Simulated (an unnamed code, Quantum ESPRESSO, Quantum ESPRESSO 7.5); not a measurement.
# Charging Ga2S2, 1 layer

Wanted: the capacitance of Ga2S2, 1 layer by the effective screening medium.

Program: Quantum ESPRESSO 7.5. Level of theory: plane-wave DFT, PBE, GBRV ultrasoft pseudopotentials (geometry by the unnamed code with PAW datasets; geometry under PBE). Results are calculated unless marked as measured.

## (1) The structure

The cell holds 4 atoms: 2 S and 2 Ga. Its edges and angles: a = 3.588 Å, b = 3.588 Å, c = 20.439 Å, α = 90.0°, β = 90.0°, γ = 120.0°. It derives from Ga2S2. Vacuum lies along c.

## (2) Geometry from the unnamed code

The geometry comes first, from a plane-wave PAW code, so that the later runs on this slab share one structure.

Contents of input.yaml:

```yaml
crystal:
  lattice:
    - [3.588, 0.0, 0.0]
    - [-1.794, 3.1072991488, 0.0]
    - [0.0, 0.0, 20.4387516104]
  atoms:
    - { symbol: S, position: [0.3333333333, 0.6666666667, 0.3914133384] }
    - { symbol: Ga, position: [0.0, 0.0, 0.4403094659] }
    - { symbol: Ga, position: [0.0, 0.0, 0.5596905341] }
    - { symbol: S, position: [0.3333333333, 0.6666666667, 0.6085866616] }
kpoints:
  mp_grid: { grid: [12, 12, 1] }
hamiltonian:
  xc: pbe
scf:
  occupations: { method: fermi_dirac, width: 0.05 }
  convergence: { dr2_threshold: 1.0e-08 }
efield:
  axis: 3
  dipole_correction: true
  ramp_position: 0.97
  ramp_width: 0.04
relax:
  f_tol: 0.01
  cell: { fix: [c, alpha, beta] }
output:
  write_potential: true
  write_density: true
  volumetric_format: npy
```

Run with:

```
dft run input.yaml --threads 4 --pin off --max-ram 8192MiB --backend cpu --events-out ev --progress --plain --runs-dir out
```

Numbers of over 12 decimals in the logs are rounded to 6 here.

The program printed:

```text
Warning: relax.cell: scf.convergence.dr2_threshold = 1e-8 eV is looser than the 4e-10 eV advised for a relaxation that steers and ends on the stress (1e-10 eV for each atom of the cell: 4). What an SCF threshold leaves in a stress goes as its square root, and in the free energy as the threshold itself, and one threshold admits the most on a small cell: [figures from the program's tests cut] Set scf.convergence.dr2_threshold to 4e-10 eV or tighter. The threshold is an SCF's pass mark: one that does not reach it within its budget of iterations ends unconverged, or closes short of it on a stop that the run arms, and scf.convergence.dr2_threshold's page says what that costs each kind of run
Engine: dft, aarch64-unknown-linux-gnu
Pseudopotentials: kind: paw
Pseudopotential: S, paw, valence charge 6, recommended cutoff 420 eV (normal), S.paw
Pseudopotential: Ga, paw, valence charge 13, recommended cutoff 420 eV (normal), Ga.paw
Functional definition: PBE
  parameter kappa = 0.804
  parameter beta = 0.066725
  exchange = pbe_x(kappa = kappa, mu = beta*pi^2/3)
  correlation = pbe_c(beta = beta)
Crystal: 4 atoms, lattice volume = 227.871 Å³
Basis set: ecut = 420 eV, 4383 PW (Γ), exchange–correlation on 48×48×288 points (8 copies of the dense FFT grid, shifted against one another)
Bands: 23, of which v1, the nominal top of the filled ones, is band 19 counted from 1 (18 counted from 0)
Symmetry: 6 space group operations
k-points: 19 of 144 (time reversal used)
Non-local potential: S, projectors of the file, l = 0: 2, l = 1: 2, l = 2: 2
Non-local potential: Ga, projectors of the file, l = 0: 2, l = 1: 2, l = 2: 3, l = 3: 1
PAW form: soft (Blöchl's): semilocal exchange-correlation on the pseudo side does not see the compensation charge
PAW one-centre angular grid: S, 110 points (default); XC on 64 Gauss nodes
PAW one-centre angular grid: Ga, 590 points (default); XC on 64 Gauss nodes
Initial density: superposition of atomic densities (neutral atoms: chi_scale 0, normalization atom), corrected by the library's trained network
Initial wavefunctions: pseudopotential atomic-orbital guess
Functional: x = pbe(κ = 0.804, μ = 0.219515), c = pbe(β = 0.066725)
SCF iter   1: F=—  HF=-9372.688005 eV  |F-HF|=—  |Δ(HF+E_count)|=         —  Δρ=1.21e-3  dr2=5.20e-3  ethr=1.77e-3  p=0.000 e·Å  D=1.53e-4 V/Å  ΔV_dip=-0.00 eV  dr2_dipole=3.45e-8  V_vac-E_F(+/−)=4.83/4.83 eV  ⟨swp⟩=7.3  Hψ=2299  notcnv=0
efield: sawtooth ramp at fractional position 0.9700 (set: `efield.ramp_position`, or a place that a band, a saddle search or an elastic batch's reference lends), width 0.0400; the density the first Hamiltonian is built on has a dipole p = 0.000 e·Å; the dipole correction subtracts the counter field D = 1.53e-4 V/Å, which shifts the + side's vacuum level by -0.00 eV against the − side's; the planar-averaged density in the ramp window peaks in size at 2.6e-5 e/Å³
preconditioner: auto → Resta (q_TF=auto, 2.024 Å⁻¹)  ε∞=2.1  [insulator: Δε(μ)=2.273 eV  Ē_g=14.325 eV  σ=0.050 eV  W_gap=1.00  n_scr=18 (ndim 8)  ℏωp=15.2 eV  f_vac=0.617  D(μ)=0.00/eV (n_scr^D=0)  ε∞_Penn≈2.1  vacuum switching on, ρ_ref=1.5e-2 e/Å³]
SCF iter   2: F=—  HF=-9372.686137 eV  |F-HF|=—  |Δ(HF+E_count)|=   1.87e-3  Δρ=4.50e-4  dr2=5.42e-4  ethr=1.37e-5  p=0.000 e·Å  D=5.54e-5 V/Å  ΔV_dip=-0.00 eV  dr2_dipole=8.71e-9  V_vac-E_F(+/−)=4.79/4.79 eV  ⟨swp⟩=2.1  Hψ=971  notcnv=0
SCF iter   3: F=—  HF=-9372.686593 eV  |F-HF|=—  |Δ(HF+E_count)|=   4.56e-4  Δρ=2.34e-4  dr2=9.75e-5  ethr=1.43e-6  p=0.000 e·Å  D=7.59e-6 V/Å  ΔV_dip=-0.00 eV  dr2_dipole=3.81e-9  V_vac-E_F(+/−)=4.79/4.79 eV  ⟨swp⟩=2.7  Hψ=796  notcnv=0
SCF iter   4: F=—  HF=-9372.686933 eV  |F-HF|=—  |Δ(HF+E_count)|=   3.40e-4  Δρ=6.56e-5  dr2=8.48e-6  ethr=2.57e-7  p=0.000 e·Å  D=2.33e-5 V/Å  ΔV_dip=-0.00 eV  dr2_dipole=2.36e-8  V_vac-E_F(+/−)=4.78/4.78 eV  ⟨swp⟩=3.2  Hψ=874  notcnv=0
SCF iter   5: F=—  HF=-9372.686995 eV  |F-HF|=—  |Δ(HF+E_count)|=   6.26e-5  Δρ=2.04e-5  dr2=8.21e-7  ethr=2.23e-8  p=-0.000 e·Å  D=-3.68e-5 V/Å  ΔV_dip=0.00 eV  dr2_dipole=4.40e-8  V_vac-E_F(+/−)=4.78/4.78 eV  ⟨swp⟩=2.0  Hψ=798  notcnv=0
SCF iter   6: F=—  HF=-9372.686996 eV  |F-HF|=—  |Δ(HF+E_count)|=   7.98e-7  Δρ=6.68e-6  dr2=4.57e-7  ethr=2.16e-9  p=0.000 e·Å  D=5.55e-5 V/Å  ΔV_dip=-0.00 eV  dr2_dipole=1.41e-7  V_vac-E_F(+/−)=4.78/4.78 eV  ⟨swp⟩=2.0  Hψ=798  notcnv=0
SCF iter   7: F=—  HF=-9372.686996 eV  |F-HF|=—  |Δ(HF+E_count)|=   1.90e-7  Δρ=3.47e-6  dr2=1.15e-7  ethr=1.20e-9  p=-0.000 e·Å  D=-3.41e-5 V/Å  ΔV_dip=0.00 eV  dr2_dipole=3.80e-8  V_vac-E_F(+/−)=4.78/4.78 eV  ⟨swp⟩=2.0  Hψ=522  notcnv=0
SCF iter   8: F=-9372.686997 eV  HF=-9372.686996 eV  |F-HF|=6.19e-8  |Δ(HF+E_count)|=   1.19e-7  Δρ=1.60e-6  dr2=4.98e-9  ethr=2.63e-11  p=-0.000 e·Å  D=-5.71e-6 V/Å  ΔV_dip=0.00 eV  dr2_dipole=2.77e-10  V_vac-E_F(+/−)=4.78/4.78 eV  ⟨swp⟩=7.3  Hψ=3313  notcnv=0
SCF 1 converged in 8 iterations: F = -9372.686997 eV  dr2 = 4.98e-9
  greatest PAW one-centre occupation: 0.994 electrons in one spin orbital (limit 2), on the Ga atom at site 2 (counted from 0), in its partial waves of l = 2
relax step   1: F+E_penalty+E_count = -9372.68699651 eV  Δ(F+E_penalty+E_count) = +0.000e0 eV  max|allowed force component| = 9.173e-1 eV/Å  Δτ_max = 0.0000 Å  P = +1.791 GPa  Ω = 227.871 Å³  fix = [c, alpha, beta]  reactions: c +1.746 GPa  (8 SCF iters, accepted)
Crystal: 4 atoms, lattice volume = 227.998 Å³
Initial density: handed on by an earlier stage of this run
Initial wavefunctions: those handed on with the density
iter 1 solved again at ethr=1.12e-4 eV; its pass at ethr=3.10e-3 eV (dr2=4.27e-2 eV) is discarded
SCF iter   1: F=—  HF=-9372.792103 eV  |F-HF|=—  |Δ(HF+E_count)|=         —  Δρ=3.22e-3  dr2=3.94e-2  ethr=1.12e-4  p=-0.000 e·Å  D=-4.50e-6 V/Å  ΔV_dip=0.00 eV  dr2_dipole=3.40e-10  V_vac-E_F(+/−)=4.86/4.86 eV  ⟨swp⟩=1.2  Hψ=2615  notcnv=0
efield: sawtooth ramp at fractional position 0.9700 (set: `efield.ramp_position`, or a place that a band, a saddle search or an elastic batch's reference lends), width 0.0400; the density the first Hamiltonian is built on has a dipole p = -0.000 e·Å; the dipole correction subtracts the counter field D = -4.50e-6 V/Å, which shifts the + side's vacuum level by +0.00 eV against the − side's; the planar-averaged density in the ramp window peaks in size at 6.0e-6 e/Å³
[...]
SCF iter   8: F=-9372.794248 eV  HF=-9372.794248 eV  |F-HF|=1.16e-9  |Δ(HF+E_count)|=   2.72e-9  Δρ=5.64e-7  dr2=5.55e-10  ethr=2.63e-11  p=-0.000 e·Å  D=-2.25e-6 V/Å  ΔV_dip=0.00 eV  dr2_dipole=2.77e-11  V_vac-E_F(+/−)=4.97/4.97 eV  ⟨swp⟩=8.1  Hψ=3039  notcnv=0
SCF 3 converged in 8 iterations: F = -9372.794248 eV  dr2 = 5.55e-10
  greatest PAW one-centre occupation: 0.995 electrons in one spin orbital (limit 2), on the Ga atom at site 2 (counted from 0), in its partial waves of l = 2
relax step   3: F+E_penalty+E_count = -9372.79424831 eV  Δ(F+E_penalty+E_count) = -1.050e-2 eV  max|allowed force component| = 2.162e-2 eV/Å  Δτ_max = 0.0015 Å  P = +0.107 GPa  Ω = 231.967 Å³  energy of the carried Pulay correction = -3.160e-4 eV  fix = [c, alpha, beta]  reactions: c +0.029 GPa  (8 SCF iters, accepted)
[...]
relax step   4: F+E_penalty+E_count = -9372.79464557 eV  Δ(F+E_penalty+E_count) = -3.973e-4 eV  max|allowed force component| = 1.378e-3 eV/Å  Δτ_max = 0.0018 Å  P = +0.006 GPa  Ω = 233.060 Å³  energy of the carried Pulay correction = -3.994e-4 eV  fix = [c, alpha, beta]  reactions: c +0.004 GPa  (6 SCF iters, accepted)
Basis set: ecut = 420 eV, 4497 PW (Γ), exchange–correlation on 50×50×288 points (8 copies of the dense FFT grid, shifted against one another)
Initial wavefunctions: pseudopotential atomic-orbital guess (no wavefunctions were taken with the density)
iter 1 solved again at ethr=7.85e-8 eV; its pass at ethr=3.10e-3 eV (dr2=2.98e-5 eV) is discarded
SCF iter   1: F=—  HF=-9372.790612 eV  |F-HF|=—  |Δ(HF+E_count)|=         —  Δρ=2.13e-4  dr2=2.42e-6  ethr=7.85e-8  p=0.000 e·Å  D=3.24e-6 V/Å  ΔV_dip=-0.00 eV  dr2_dipole=1.29e-9  V_vac-E_F(+/−)=4.99/4.99 eV  ⟨swp⟩=4.1  Hψ=3971  notcnv=0
efield: sawtooth ramp at fractional position 0.9700 (set: `efield.ramp_position`, or a place that a band, a saddle search or an elastic batch's reference lends), width 0.0400; the density the first Hamiltonian is built on has a dipole p = 0.000 e·Å; the dipole correction subtracts the counter field D = 3.24e-6 V/Å, which shifts the + side's vacuum level by -0.00 eV against the − side's; the planar-averaged density in the ramp window peaks in size at 6.0e-6 e/Å³
preconditioner: auto → Resta (q_TF=auto, 2.017 Å⁻¹)  ε∞=2.1  [insulator: Δε(μ)=2.366 eV  Ē_g=14.044 eV  σ=0.050 eV  W_gap=1.00  n_scr=18 (ndim 8)  ℏωp=15.0 eV  f_vac=0.609  D(μ)=0.00/eV (n_scr^D=0)  ε∞_Penn≈2.1  vacuum switching on, ρ_ref=1.4e-2 e/Å³]
SCF iter   2: F=—  HF=-9372.793528 eV  |F-HF|=—  |Δ(HF+E_count)|=   2.92e-3  Δρ=1.07e-4  dr2=7.74e-7  ethr=6.36e-9  p=-0.000 e·Å  D=-7.69e-6 V/Å  ΔV_dip=0.00 eV  dr2_dipole=1.65e-9  V_vac-E_F(+/−)=4.99/4.99 eV  ⟨swp⟩=3.7  Hψ=961  notcnv=0
SCF iter   3: F=—  HF=-9372.794944 eV  |F-HF|=—  |Δ(HF+E_count)|=   1.42e-3  Δρ=1.78e-5  dr2=3.24e-7  ethr=2.04e-9  p=0.000 e·Å  D=1.97e-5 V/Å  ΔV_dip=-0.00 eV  dr2_dipole=2.25e-8  V_vac-E_F(+/−)=4.98/4.98 eV  ⟨swp⟩=2.9  Hψ=835  notcnv=0
SCF iter   4: F=—  HF=-9372.795025 eV  |F-HF|=—  |Δ(HF+E_count)|=   8.10e-5  Δρ=2.48e-6  dr2=2.36e-8  ethr=8.53e-10  p=-0.000 e·Å  D=-1.47e-5 V/Å  ΔV_dip=0.00 eV  dr2_dipole=8.15e-9  V_vac-E_F(+/−)=4.99/4.98 eV  ⟨swp⟩=2.3  Hψ=802  notcnv=0
SCF iter   5: F=-9372.795028 eV  HF=-9372.795028 eV  |F-HF|=2.76e-7  |Δ(HF+E_count)|=   3.08e-6  Δρ=9.13e-7  dr2=7.21e-9  ethr=2.63e-11  p=0.000 e·Å  D=5.27e-6 V/Å  ΔV_dip=-0.00 eV  dr2_dipole=2.47e-9  V_vac-E_F(+/−)=4.98/4.98 eV  ⟨swp⟩=10.9  Hψ=3345  notcnv=0
SCF 5 converged in 5 iterations: F = -9372.795028 eV  dr2 = 7.21e-9
relax step   5: F+E_penalty+E_count = -9372.79502796 eV  Δ(F+E_penalty+E_count) = -3.824e-4 eV  max|allowed force component| = 1.301e-3 eV/Å  Δτ_max = 0.0000 Å  P = +0.005 GPa  Ω = 233.060 Å³  fix = [c, alpha, beta]  reactions: c +0.003 GPa  stress off target by 5.98e-3 GPa on what of the cell is left free  SCF on the basis re-selected at this cell (its energy is not comparable with the rows above)  (5 SCF iters)
basis re-selected at this cell: Δ(F+E_penalty+E_count) = -3.824e-4 eV, ΔP = -0.001 GPa vs the last step (what re-selecting the basis moved, of the pressure what is left beyond the Pulay correction that the steps carried, after the strain that the cell walked since its last selection, with what the two solves' SCF thresholds leave and, on support functions, any second-order correction that the steps lacked; it is no measure of the basis error at this ecutwfc). The dense FFT grid was sized anew with the basis: this SCF ran on 25×25×144 points, the steps before it on 24×24×144, so part of this shift can come from that change (see relax.cell in the input reference). [rest of the remark cut]
WARN: The output density's exchange-correlation potential varies sharply where the density is thin. Do not read a vacuum level from v_tot or v_xc, or from such a field of the output density. On a cell that repeats whose density bears no net charge and no dipole along the vacuum's axis use v_es (v_loc + v_h of the components); under efield.dipole_correction with no amplitude use v_es + v_field, which holds any externa [...]
SCF converged after 5 iterations
Free energy (F): -9372.795028 eV
Harris-Foulkes:  -9372.795028 eV  (|F-HF|=2.76e-7)
Internal energy: -9372.795028 eV  (E = F + TS)
E sigma→0 (E₀):  -9372.795028 eV
Fermi energy:    -0.573228 eV
Dipole field:    D = -0.000057 V/Å  (p = -0.000073 e·Å, saw-weighted, corrected)
Work function:   Φ+ = 4.9856 eV   Φ− = 4.9844 eV
Levels:          The Fermi level and band energies are counted from a zero that moves with the ramp; work functions are not
--- Per-component energies (eV) ---
  E_band       = -441.071302
  E_kinetic    = 442.661842
  E_local      = -23948.472328  (includes V_loc(G=0)·N_el)
  E_nonlocal   = 907.640027
  E_hartree    = 11640.229090
  E_xc         = -330.956703
  E_vxc        = -288.886000  (∫ρ·V_xc dr)
  E_paw        = -5179.514147  (= ΣΔE_a)
  E_vpaw       = -834.474601  (= ΣTr[D̂ρ^β])
  E_aug_tail   = -0.000206  (compensation charges beyond the density's cutoff)
  E_efield     = 0.000000  (sawtooth field / dipole correction)
  E_vefield    = 0.000440  (∫n·V_field dr)
  E_ewald      = 7095.617396
  E_smearing   = -0.000000  (= −TS)
  E_closure    = -0.000000  (closes the sum)
  Σ components = -9372.795028   (vs F -9372.795028, Δ=0.00e0)
--- Forces (eV/Å), atoms counted from 1 ---
  atom   1  S     -0.00000000    -0.00000000    -0.00121037
  atom   2  Ga     0.00000000     0.00000000     0.00076708
  atom   3  Ga     0.00000000     0.00000000    -0.00084559
  atom   4  S     -0.00000000    -0.00000000     0.00130543
  max |Σ_I F_I| component: 1.65e-5 eV/Å
--- Stress (GPa, compression-positive) ---
        0.005981       0.000000      -0.000000
        0.000000       0.005981       0.000000
       -0.000000       0.000000       0.002687
  P = ⅓ Tr σ = 0.0049 GPa (0.049 kbar)
--- Band table (eV; the first three rows and the last of 19) ---
  k-point 0: bands = [... 15 lower, -2.7409, -2.6451, -2.6451, -1.9276, 0.5457, 1.6424, 3.4277, 3.4277]
  k-point 1: bands = [... 15 lower, -3.1089, -2.8487, -2.7406, -1.8580, 0.9440, 2.0163, 3.0990, 3.5598]
  k-point 2: bands = [... 15 lower, -3.8645, -3.1187, -2.9823, -1.8263, 1.5032, 1.9649, 3.2762, 3.8421]
  k-point 18: bands = [... 15 lower, -5.5272, -3.9965, -3.3801, -3.1704, 0.9455, 1.9373, 3.1412, 3.9723]
--- Relaxed structure (4 steps of the walk, 4 accepted, 1 SCFs on fresh bases) ---
  F+E_penalty+E_count = -9372.79502796 eV   max|allowed force component| = 1.301e-3 eV/Å   (the final SCF, on the basis selected at the relaxed cell)
  cell:  # Å, volume = 233.0604 Å³
    - [3.628622, 0.0, 0]
    - [-1.814311, 3.142479, 0]
    - [0, 0, 20.4387516104]
  atoms:
    - { symbol: S, position: [0.333333, 0.666667, 0.386539] }
    - { symbol: Ga, position: [0, -3.700743415524894e-17, 0.439545] }
    - { symbol: Ga, position: [0, -3.700743415524894e-17, 0.560455] }
    - { symbol: S, position: [0.333333, 0.666667, 0.613461] }
```

It took 9.3 s on 4 threads of Arm Neoverse V2, shared host; peak memory 0.52 GiB.

Step by step:

| step | energy less that of the first step (eV) | largest force component (eV/Å) | pressure (GPa) | volume (Å³) |
| --- | --- | --- | --- | --- |
| 1 | 0.0000 | 0.9173 | 1.79 | 227.87 |
| 2 | -0.0967 | 0.1550 | 0.56 | 228.00 |
| 3 | -0.1073 | 0.0216 | 0.11 | 231.97 |
| 4 | -0.1076 | 0.0014 | 0.01 | 233.06 |
| 5* | -0.1080 | 0.0013 | 0.00 | 233.06 |

Relaxation steps marked * repeat the geometry before them on a plane-wave basis chosen anew for their cell, so energy and pressure can jump there.

Forces are held to the 6 operations that the run works with; a distortion that breaks them can't arise in this run.

| cell as run | before | after | change |
| --- | --- | --- | --- |
| a (Å) | 3.588 | 3.629 | +1.1 % |
| b (Å) | 3.588 | 3.629 | +1.1 % |

The atoms that moved most (Å, along periodic axes as changes of fractional coordinates times the final cell, across vacuum about the mean position):

| atom | dx | dy | dz | length |
| --- | --- | --- | --- | --- |
| S1 | 0.000 | 0.000 | -0.100 | 0.100 |
| S4 | 0.000 | 0.000 | 0.100 | 0.100 |
| Ga3 | 0.000 | 0.000 | 0.016 | 0.016 |
| Ga2 | 0.000 | 0.000 | -0.016 | 0.016 |

Final coordinates:

```xyz
4
Lattice="3.6286 0.0000 0.0000 -1.8143 3.1425 0.0000 0.0000 0.0000 20.4388" Properties=species:S:1:pos:R:3
S     0.0000    2.0950    7.9004
Ga    0.0000    0.0000    8.9837
Ga    0.0000    0.0000   11.4550
S     0.0000    2.0950   12.5384
```

Read from the output:

- free energy: -9372.7950 eV
- Fermi energy: -0.5732 eV
- gap by band count: 2.367 eV
- symmetry operations: 6
- dipole along the normal: -7.30e-5 e·Å
- vacuum level at the upper face over a Fermi level inside the gap: 4.986 eV
- vacuum level at the lower face over a Fermi level inside the gap: 4.984 eV

[end of part 1 of 4]

[Logs are printed without paths, hosts, clocks, repeated set-up lines and the standing remarks that a program may print on its own settings, such as how far it seeks lower states.]

[Hosts, paths, dates, database ids (printed as entryN), source tags and the programs' standing remarks are cut or masked in the printed files.]

[Maps of the electrostatic potential energy from the unnamed code leave out the sawtooth potential of an applied field or a dipole correction, so their vacuum need not be flat; planar profiles and work functions include it.]
